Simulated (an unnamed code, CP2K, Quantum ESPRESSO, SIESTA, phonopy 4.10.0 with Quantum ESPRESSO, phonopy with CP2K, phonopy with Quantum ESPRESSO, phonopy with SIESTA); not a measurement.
**Al3Os (Pm-3m): modes at Γ in several programs**

Wanted: relaxed cell and Γ modes of Al3Os (Pm-3m), from more than one program.

Program: Quantum ESPRESSO 7.5. Level of theory: DFT PBEsol, plane waves, GBRV ultrasoft pseudopotentials (first level). Results are calculated unless marked as measured.

The structure was built from a prototype and need not be the compound's stable phase.

### Step 1. The starting structure

It takes space group Pm-3m (No. 221, cubic). Conventional cell: a = 3.938 Å, b = 3.938 Å, c = 3.938 Å, α = 90.00°, β = 90.00°, γ = 90.00°. Os has 12 Al at 2.78 Å nearest. Nearest to Al lie 4 Os at 2.78 Å and 8 Al at 2.78 Å. Farther neighbours are not listed.

### Step 2. A first look

A cheap run with smearing and empty bands tells whether the crystal has a gap, which sets the smearing width and the k meshes later on.

This step: DFT PBEsol, scalar-relativistic, plane waves, PAW; PAW set soft_1 (unnamed code).

The input, input.yaml:

```yaml
crystal:
  lattice:
    - [3.93770143, 0.0, 0.0]
    - [0.0, 3.93770143, 0.0]
    - [0.0, 0.0, 3.93770143]
  atoms:
    - { symbol: Os, position: [0.0, 0.0, 0.0] }
    - { symbol: Al, position: [0.0, 0.5, 0.5] }
    - { symbol: Al, position: [0.5, 0.0, 0.5] }
    - { symbol: Al, position: [0.5, 0.5, 0.0] }
kpoints:
  mp_grid: { grid: [4, 4, 4] }
hamiltonian:
  xc: pbesol
  pseudopotentials: { kind: paw, paw: { folder: soft_1 }, xc_functional: pbe }
scf:
  occupations: { method: gaussian, width: 0.1 }
output:
  forces: true
  stress: true
  eigenvalues: true
```

On the command line:

```sh
dft run input.yaml --threads 4 --pin off --max-ram 9216MiB --backend cpu --events-out ev --progress --plain --runs-dir out
```

Numbers of over 12 decimals in the logs are rounded to 6 here.

What it wrote:

```text
Engine: dft, aarch64-unknown-linux-gnu
Pseudopotentials: kind: paw
Pseudopotential: Os, paw, valence charge 16, recommended cutoff 420 eV (normal), soft_1/Os.paw
Pseudopotential: Al, paw, valence charge 3, recommended cutoff 420 eV (normal), soft_1/Al.paw
Functional definition: PBEsol
  exchange = pbesol_x
  correlation = pbesol_c
Crystal: 4 atoms, lattice volume = 61.056 Å³
Basis set: ecut = 420 eV, 1213 PW (Γ), exchange–correlation on 54×54×54 points (8 copies of the dense FFT grid, shifted against one another)
Bands: 17, of which v1, the nominal top of the filled ones, is band 13 counted from 1 (12 counted from 0)
Symmetry: 48 space group operations
Space group: Pm-3m (ITA 221), of the structure as read, at distance tolerance 3.9e-5 Å
k-points: 10 of 64
Non-local potential: Os, projectors of the file, l = 0: 3, l = 1: 2, l = 2: 2, l = 3: 1
Non-local potential: Al, projectors of the file, l = 0: 2, l = 1: 2, l = 2: 1
[...]
E_closure    = -0.000000  (closes the sum)
  Σ components = -12826.605901   (vs F -12826.605901, Δ=0.00e0)
--- Forces (eV/Å), atoms counted from 1 ---
  atom   1  Os    -0.00000000     0.00000000    -0.00000000
  atom   2  Al     0.00000000    -0.00000000    -0.00000000
  atom   3  Al    -0.00000000    -0.00000000     0.00000000
  atom   4  Al    -0.00000000    -0.00000000     0.00000000
  max |Σ_I F_I| component: 6.90e-31 eV/Å
--- Stress (GPa, compression-positive) ---
      -10.787180       0.000000       0.000000
        0.000000     -10.787180      -0.000000
        0.000000      -0.000000     -10.787180
  P = ⅓ Tr σ = -10.7872 GPa (-107.872 kbar)
--- Band table (eV; the first three rows and the last of 10) ---
  k-point 0: bands = [... 9 lower, 10.0343, 10.3920, 10.3920, 10.3920, 11.9724, 16.3532, 16.3532, 17.9634]
  k-point 1: bands = [... 9 lower, 9.9779, 10.4877, 11.7133, 11.7133, 13.6595, 14.7615, 16.7906, 16.7906]
  k-point 2: bands = [... 9 lower, 10.5887, 11.2358, 12.9335, 12.9335, 13.2309, 13.6506, 15.0157, 15.0157]
  k-point 9: bands = [... 9 lower, 8.6983, 8.6983, 10.2591, 11.5191, 11.5191, 14.2221, 14.2221, 14.2221]
[key lines of the parts left out:]
SCF converged after 7 iterations
Free energy (F): -12826.605901 eV
Fermi energy:    12.147139 eV
```

Elapsed: 0.5 s, on 4 threads of Arm Neoverse V1, shared host; peak memory 0.3 GiB; 1.3 s of CPU time.

Numbers from this step:

* pressure: -10.79 GPa
* volume per atom: 15.26 Å³
* gap on the k-mesh: 0 eV

No gap opens on this mesh, so smearing is kept; the start stands at -11 GPa.

### Step 3. The level's own cell, Quantum ESPRESSO PBEsol

A level has its own equilibrium cell, which is sought here; levels that aren't relaxed below take the first one's cell. Plane waves with GBRV ultrasoft potentials: the basis doesn't move with the atoms and converges with the cutoff.

This step: DFT PBEsol, plane waves, GBRV ultrasoft pseudopotentials (Quantum ESPRESSO 7.5).

The input, relax.py:

```python
import os
import numpy as np
from ase.io import read, write
from ase.calculators.espresso import Espresso, EspressoProfile
from ase.constraints import FixSymmetry
from ase.optimize import BFGS
from ase.filters import FrechetCellFilter

def calculator(label):
    return Espresso(profile=EspressoProfile(command='mpirun -n 4 pw.x -nk 4', pseudo_dir=os.path.abspath('pseudo')), directory=label,
                    pseudopotentials={'Os': 'Os.upf', 'Al': 'Al.upf'}, kpts=(10, 10, 10),
                    input_data=dict(ecutwfc=54.0, ecutrho=324.0, occupations='smearing', smearing='fd', degauss=0.00735, conv_thr=1e-10,
                                    mixing_beta=0.7, electron_maxstep=200, tprnfor=True, tstress=True, disk_io='none'))

atoms = read('POSCAR')
atoms.set_constraint(FixSymmetry(atoms, symprec=1e-3))
atoms.calc = calculator('relax')
opt = BFGS(FrechetCellFilter(atoms), trajectory='relax.traj')
if not opt.run(fmax=0.002, steps=80):
    raise RuntimeError('relaxation not converged')
print('cell', atoms.cell.cellpar().round(4), 'volume per atom', round(atoms.get_volume() / len(atoms), 4))
```

The input, POSCAR:

```
Os Al
 1.0000000000000000
     3.9377014300000002    0.0000000000000000    0.0000000000000000
     0.0000000000000000    3.9377014300000002    0.0000000000000000
     0.0000000000000000    0.0000000000000000    3.9377014300000002
 Os  Al 
   1   3
Direct
  0.0000000000000000  0.0000000000000000  0.0000000000000000
  0.0000000000000000  0.5000000000000000  0.5000000000000000
  0.5000000000000000  0.0000000000000000  0.5000000000000000
  0.5000000000000000  0.5000000000000000  0.0000000000000000
```

On the command line:

```sh
python relax.py
```

What it wrote:

```text
[clock times left out]
Step          Energy          fmax
BFGS:    0    -2974.340333        1.001284
BFGS:    1    -2974.380194        0.865563
BFGS:    2    -2974.489010        0.085627
BFGS:    3    -2974.490129        0.006241
BFGS:    4    -2974.490119        0.000039
cell [ 3.8425  3.8425  3.8425 90.     90.     90.    ] volume per atom 14.1837
```

Step by step:

```
step  energy less that of the first step (eV)  volume (Å³)
   1                                   0.0000        61.06
   2                                  -0.0399        60.40
   3                                  -0.1487        56.41
   4                                  -0.1498        56.76
   5                                  -0.1498        56.73
```

```csv
"conventional cell, symmetrised",before,after,change
a (Å),3.938,3.843,-2.4 %
b (Å),3.938,3.843,-2.4 %
c (Å),3.938,3.843,-2.4 %
volume (Å³/atom),15.26,14.18,-7.1 %
```

Final coordinates:

```cif
data_structure
_symmetry_space_group_name_H-M 'P 1'
_symmetry_Int_Tables_number 1
_cell_length_a 3.8425
_cell_length_b 3.8425
_cell_length_c 3.8425
_cell_angle_alpha 90.000
_cell_angle_beta 90.000
_cell_angle_gamma 90.000
_cell_volume 56.73
loop_
_atom_site_label
_atom_site_type_symbol
_atom_site_fract_x
_atom_site_fract_y
_atom_site_fract_z
_atom_site_occupancy
Os1 Os 0.00000 0.00000 0.00000 1
Al2 Al 0.00000 0.50000 0.50000 1
Al3 Al 0.50000 0.00000 0.50000 1
Al4 Al 0.50000 0.50000 0.00000 1
```

Numbers from this step:

```yaml
volume_per_atom: 14.18 Å³
```

The cutoff is raised for this step, since the stress converges more slowly than the forces and a low one would shrink the cell.

### Step 4. Displaced cells, Quantum ESPRESSO PBEsol (own cell)

At the zone centre all cells move alike, so single atoms of the unit cell are moved, by 0.01 Å along the few directions that symmetry leaves unlike.

The input, forces.py:

```python
import os
import numpy as np
from ase.io import read, write
from ase.calculators.espresso import Espresso, EspressoProfile
from glob import glob

def calculator(label):
    return Espresso(profile=EspressoProfile(command='mpirun -n 4 pw.x -nk 4', pseudo_dir=os.path.abspath('pseudo')), directory=label,
                    pseudopotentials={'Os': 'Os.upf', 'Al': 'Al.upf'}, kpts=(10, 10, 10),
                    input_data=dict(ecutwfc=40.0, ecutrho=240.0, occupations='smearing', smearing='fd', degauss=0.00735, conv_thr=1e-10,
                                    mixing_beta=0.7, electron_maxstep=200, tprnfor=True, tstress=False, disk_io='none'))

forces = []
for name in sorted(glob('POSCAR-*')):
    atoms = read(name, format='vasp')
    atoms.calc = calculator(name.replace('POSCAR', 'disp'))
    forces.append(atoms.get_forces())
    print(name, 'energy', round(atoms.get_potential_energy(), 6), 'eV  largest force', round(float(abs(forces[-1]).max()), 5), 'eV/A', flush=True)
np.save('forces.npy', np.array(forces))
```

The input, POSCAR:

```
Os Al
 1.0000000000000000
     3.8425206999999997    0.0000000000000000    0.0000000000000000
     0.0000000000000000    3.8425206999999997    0.0000000000000000
     0.0000000000000000    0.0000000000000000    3.8425206999999997
 Os  Al 
   1   3
Direct
  0.0000000000000000  0.0000000000000000  0.0000000000000000
  0.0000000000000000  0.5000000000000000  0.5000000000000000
  0.5000000000000000  0.0000000000000000  0.5000000000000000
  0.5000000000000000  0.5000000000000000  0.0000000000000000
```

The input, displace.py:

```python
import phonopy
from phonopy.interface.calculator import read_crystal_structure, write_supercells_with_displacements

cell, info = read_crystal_structure('POSCAR', interface_mode='vasp')
ph = phonopy.Phonopy(cell, supercell_matrix=[1, 1, 1], primitive_matrix='P')
ph.generate_displacements(distance=0.01)
write_supercells_with_displacements('vasp', ph.supercell, ph.supercells_with_displacements)
ph.save('phonopy_disp.yaml')
print(len(ph.supercells_with_displacements), 'displaced supercells of', len(ph.supercell), 'atoms')
```

On the command line:

```sh
python displace.py
python forces.py
```

What it wrote:

```text
POSCAR-001 energy -2974.481584 eV  largest force 0.04847 eV/A
POSCAR-002 energy -2974.481444 eV  largest force 0.06446 eV/A
```

The largest force components lie between 0.048 and 0.064 eV/Å. The forces are taken at 40 Ry, well under the cutoff of the relaxation, so they carry a larger basis error.

### Step 5. Force constants by phonopy, Quantum ESPRESSO PBEsol (own cell)

Forces over shifts give the constants, symmetry fills in the rest, and the drift of the forces is removed so that the acoustic modes vanish at Γ.

The input, phonons.py:

```python
import numpy as np
import phonopy

ph = phonopy.load('phonopy_disp.yaml', produce_fc=False, is_nac=False)
f = np.load('forces.npy')
ph.forces = f - f.mean(axis=1, keepdims=True)
ph.produce_force_constants()
ph.symmetrize_force_constants()
ph.run_qpoints([[0, 0, 0]])
print('THz', np.round(ph.qpoints.frequencies[0], 3))
ph.set_irreps([0, 0, 0], degeneracy_tolerance=0.05)
ph.show_irreps()
```

On the command line:

```sh
python phonons.py
```

What it wrote:

```text
THz [ 0.     0.     0.     4.512  4.512  4.512  7.433  7.433  7.433 11.206
 11.206 11.206]

-------------------------------
  Irreducible representations
-------------------------------
q-point: [0. 0. 0.]
Point group: m-3m
Point group at q-point: m-3m

Original rotation matrices:

     1         2         3         4         5         6
 --------  --------  --------  --------  --------  --------
  1  0  0  -1  0  0   0 -1  0   0  1  0  -1  0  0   1  0  0
  0  1  0   0 -1  0   1  0  0  -1  0  0   0 -1  0   0  1  0
  0  0  1   0  0 -1   0  0  1   0  0 -1   0  0  1   0  0 -1

     7         8         9        10        11        12
 --------  --------  --------  --------  --------  --------
  0  1  0   0 -1  0   1  0  0  -1  0  0   0 -1  0   0  1  0
 -1  0  0   1  0  0   0 -1  0   0  1  0  -1  0  0   1  0  0
  0  0  1   0  0 -1   0  0 -1   0  0  1   0  0 -1   0  0  1

    13        14        15        16        17        18
 --------  --------  --------  --------  --------  --------
 -1  0  0   1  0  0   0  1  0   0 -1  0   0  0  1   0  0 -1
  0  1  0   0 -1  0   1  0  0  -1  0  0   1  0  0  -1  0  0
  0  0 -1   0  0  1   0  0 -1   0  0  1   0  1  0   0 -1  0

    19        20        21        22        23        24
 --------  --------  --------  --------  --------  --------
  0  0  1   0  0 -1   0  0  1   0  0 -1   0  0  1   0  0 -1
  0 -1  0   0  1  0  -1  0  0   1  0  0   0  1  0   0 -1  0
  1  0  0  -1  0  0   0 -1  0   0  1  0  -1  0  0   1  0  0

    25        26        27        28        29        30
 --------  --------  --------  --------  --------  --------
  0  0 -1   0  0  1   0  0 -1   0  0  1   0  0 -1   0  0  1
  1  0  0  -1  0  0   0 -1  0   0  1  0  -1  0  0   1  0  0
  0 -1  0   0  1  0  -1  0  0   1  0  0   0  1  0   0 -1  0

    31        32        33        34        35        36
 --------  --------  --------  --------  --------  --------
  0  0 -1   0  0  1   0  1  0   0 -1  0   1  0  0  -1  0  0
[...]
37        38        39        40        41        42
 --------  --------  --------  --------  --------  --------
[...]
43        44        45        46        47        48
 --------  --------  --------  --------  --------  --------
[...]
Transformation matrix:

 1.000  0.000  0.000
 0.000  1.000  0.000
 0.000  0.000  1.000

Rotation matrices after transformation matrix:

     E         i        C4        S4       C4^2       sgh
 --------  --------  --------  --------  --------  --------
[...]
C4        S4       C4^2       sgh       C2        sgd
 --------  --------  --------  --------  --------  --------
[...]
C4^2       sgh       C2        sgd       C3        S6
 --------  --------  --------  --------  --------  --------
[...]
C2        sgd       C3        S6        C4        S4
 --------  --------  --------  --------  --------  --------
[...]
C3        S6        C2        sgd       C3        S6
 --------  --------  --------  --------  --------  --------
[...]
C4        S4        C3        S6        C4        S4
 --------  --------  --------  --------  --------  --------
[...]
0  1  0   0 -1  0   0  0  1   0  0 -1   0  0  1   0  0 -1
  1  0  0  -1  0  0   1  0  0  -1  0  0   0 -1  0   0  1  0

    C3        S6        C2        sgd       C3        S6
 --------  --------  --------  --------  --------  --------
  0 -1  0   0  1  0  -1  0  0   1  0  0   0 -1  0   0  1  0
  0  0  1   0  0 -1   0  0  1   0  0 -1   0  0 -1   0  0  1
 -1  0  0   1  0  0   0  1  0   0 -1  0   1  0  0  -1  0  0

    C2        sgd       C3        S6        C4        S4
 --------  --------  --------  --------  --------  --------
 -1  0  0   1  0  0   0  1  0   0 -1  0   1  0  0  -1  0  0
  0  0 -1   0  0  1   0  0 -1   0  0  1   0  0 -1   0  0  1
  0 -1  0   0  1  0  -1  0  0   1  0  0   0  1  0   0 -1  0

Character table:

  1 (  -0.000): T1u
    ( 3,   0.0) ( 3, 180.0) ( 1,   0.0) ( 1, 180.0) ( 1, 180.0) ( 1,   0.0)
    ( 1,   0.0) ( 1, 180.0) ( 1, 180.0) ( 1,   0.0) ( 1, 180.0) ( 1,   0.0)
    ( 1, 180.0) ( 1,   0.0) ( 1, 180.0) ( 1,   0.0) ( 0,   0.0) ( 0,   0.0)
    ( 1, 180.0) ( 1,   0.0) ( 0,   0.0) ( 0,   0.0) ( 1,   0.0) ( 1, 180.0)
    ( 0,   0.0) ( 0,   0.0) ( 1, 180.0) ( 1,   0.0) ( 0,   0.0) ( 0,   0.0)
    ( 1,   0.0) ( 1, 180.0) ( 0,   0.0) ( 0,   0.0) ( 1,   0.0) ( 1, 180.0)
    ( 0,   0.0) ( 0,   0.0) ( 1, 180.0) ( 1,   0.0) ( 0,   0.0) ( 0,   0.0)
    ( 1, 180.0) ( 1,   0.0) ( 0,   0.0) ( 0,   0.0) ( 1,   0.0) ( 1, 180.0)

  4 (   4.512): T1u
    ( 3,   0.0) ( 3, 180.0) ( 1,   0.0) ( 1, 180.0) ( 1, 180.0) ( 1,   0.0)
    ( 1,   0.0) ( 1, 180.0) ( 1, 180.0) ( 1,   0.0) ( 1, 180.0) ( 1,   0.0)
    ( 1, 180.0) ( 1,   0.0) ( 1, 180.0) ( 1,   0.0) ( 0,   0.0) ( 0,   0.0)
    ( 1, 180.0) ( 1,   0.0) ( 0,   0.0) ( 0,   0.0) ( 1,   0.0) ( 1, 180.0)
    ( 0,   0.0) ( 0,   0.0) ( 1, 180.0) ( 1,   0.0) ( 0,   0.0) ( 0,   0.0)
    ( 1,   0.0) ( 1, 180.0) ( 0,   0.0) ( 0,   0.0) ( 1,   0.0) ( 1, 180.0)
    ( 0,   0.0) ( 0,   0.0) ( 1, 180.0) ( 1,   0.0) ( 0,   0.0) ( 0,   0.0)
    ( 1, 180.0) ( 1,   0.0) ( 0,   0.0) ( 0,   0.0) ( 1,   0.0) ( 1, 180.0)

  7 (   7.433): T2u
[...]
10 (  11.206): T1u
    ( 3,   0.0) ( 3, 180.0) ( 1,   0.0) ( 1, 180.0) ( 1, 180.0) ( 1,   0.0)
    ( 1,   0.0) ( 1, 180.0) ( 1, 180.0) ( 1,   0.0) ( 1, 180.0) ( 1,   0.0)
    ( 1, 180.0) ( 1,   0.0) ( 1, 180.0) ( 1,   0.0) ( 0,   0.0) ( 0,   0.0)
    ( 1, 180.0) ( 1,   0.0) ( 0,   0.0) ( 0,   0.0) ( 1,   0.0) ( 1, 180.0)
    ( 0,   0.0) ( 0,   0.0) ( 1, 180.0) ( 1,   0.0) ( 0,   0.0) ( 0,   0.0)
    ( 1,   0.0) ( 1, 180.0) ( 0,   0.0) ( 0,   0.0) ( 1,   0.0) ( 1, 180.0)
    ( 0,   0.0) ( 0,   0.0) ( 1, 180.0) ( 1,   0.0) ( 0,   0.0) ( 0,   0.0)
    ( 1, 180.0) ( 1,   0.0) ( 0,   0.0) ( 0,   0.0) ( 1,   0.0) ( 1, 180.0)
```

Worked out from the results:

```yaml
highest_optical_zone_centre_mode_no_lo_to_term: 373.8 cm⁻¹
lowest_optical_zone_centre_mode: 150.5 cm⁻¹
```

No LO-TO term; unit eigenvectors of the mass-weighted matrix. The modes at Γ (shares of kinetic energy by element, %):

| mode | frequency (cm⁻¹) | symmetry | Os % | Al % |
| --- | --- | --- | --- | --- |
| 1 | 0.0 | T1u | 70 | 30 |
| 2 | 0.0 | T1u | 70 | 30 |
| 3 | 0.0 | T1u | 70 | 30 |
| 4 | 150.5 | T1u | 30 | 70 |
| 5 | 150.5 | T1u | 30 | 70 |
| 6 | 150.5 | T1u | 30 | 70 |
| 7 | 247.9 | T2u | 0 | 100 |
| 8 | 247.9 | T2u | 0 | 100 |
| 9 | 247.9 | T2u | 0 | 100 |
| 10 | 373.8 | T1u | 0 | 100 |
| 11 | 373.8 | T1u | 0 | 100 |
| 12 | 373.8 | T1u | 0 | 100 |

Displacements in mode 6 (150.5 cm⁻¹), the largest set to 1:
```
Os1  0.00  0.38  0.21
Al2  0.00 -0.84 -0.47
Al3  0.00 -1.00 -0.47
Al4  0.00 -0.84 -0.55
```

Displacements in mode 8 (247.9 cm⁻¹), the largest set to 1:
```
Os1  0.00  0.00  0.00
Al2  0.00  0.00  1.00
Al3  0.03  0.00 -1.00
Al4 -0.03  0.00  0.00
```

The lowest optical mode at Γ lies at 150 cm⁻¹.

### Step 6. Forces on displaced atoms, CP2K PBEsol DZVP-MOLOPT-SR-GTH

Gaussian orbitals (DZVP-MOLOPT-SR-GTH) carry the states and a plane-wave grid the density; both limit the forces.

This step: DFT PBEsol, Gaussian and plane waves, DZVP-MOLOPT-SR-GTH basis, GTH pseudopotentials (CP2K 2026.2).

The input, forces.py:

```python
import os
import numpy as np
from ase.io import read, write
from ase.units import Rydberg
from ase.calculators.cp2k import CP2K
from glob import glob

INP = '''&FORCE_EVAL
 &DFT
  &XC
   &XC_FUNCTIONAL 
    &PBE
     PARAMETRIZATION PBESOL
    &END
   &END
  &END
  &MGRID
   REL_CUTOFF 60
  &END
  &QS
   EPS_DEFAULT 1E-12
  &END
  &KPOINTS
   SCHEME MONKHORST-PACK 12 12 12
   GAMMA_CENTERED T
  &END
  &SCF
   EPS_SCF 2E-8
   SCF_GUESS ATOMIC
   ADDED_MOS 8
   &DIAGONALIZATION
   &END
   &MIXING
    METHOD BROYDEN_MIXING
    ALPHA 0.2
    NBUFFER 10
   &END
   &SMEAR
    METHOD FERMI_DIRAC
    ELECTRONIC_TEMPERATURE 1160
   &END
  &END
 &END
&END'''

def calculator(label):
    return CP2K(command='mpirun -n 4 cp2k.psmp -s', label=label, xc=None, basis_set='DZVP-MOLOPT-SR-GTH', basis_set_file='BASIS_MOLOPT',
                potential_file='GTH_POTENTIALS', pseudo_potential='GTH-PBE', cutoff=800 * Rydberg, max_scf=200,
                stress_tensor=False, print_level='MEDIUM', inp=INP)

forces = []
for name in sorted(glob('POSCAR-*')):
    atoms = read(name, format='vasp')
    atoms.calc = calculator(name.replace('POSCAR', 'disp'))
    forces.append(atoms.get_forces())
    print(name, 'energy', round(atoms.get_potential_energy(), 6), 'eV  largest force', round(float(abs(forces[-1]).max()), 5), 'eV/A', flush=True)
    atoms.calc.close()
np.save('forces.npy', np.array(forces))
```

POSCAR is that of step 4.

displace.py is that of step 4.

On the command line:

```sh
python displace.py
python forces.py
```

What it wrote:

```text
POSCAR-001 energy -2665.630703 eV  largest force 0.04894 eV/A
POSCAR-002 energy -2665.630566 eV  largest force 0.06474 eV/A
```

Numbers from this step:

```
net force left over, by displaced cell : 1.30e-4, 1.00e-5 eV/Å
```

The largest force components lie between 0.049 and 0.065 eV/Å.

(Part 1 of 2 ends here.)

[Host names and launcher messages were left out of these logs when they were recorded.]

[Logs are printed without paths, hosts, clocks, repeated set-up lines and the standing remarks that a program may print on its own settings, such as how far it seeks lower states.]

[Hosts, paths, dates, database ids (printed as entryN), source tags and the programs' standing remarks are cut or masked in the printed files.]
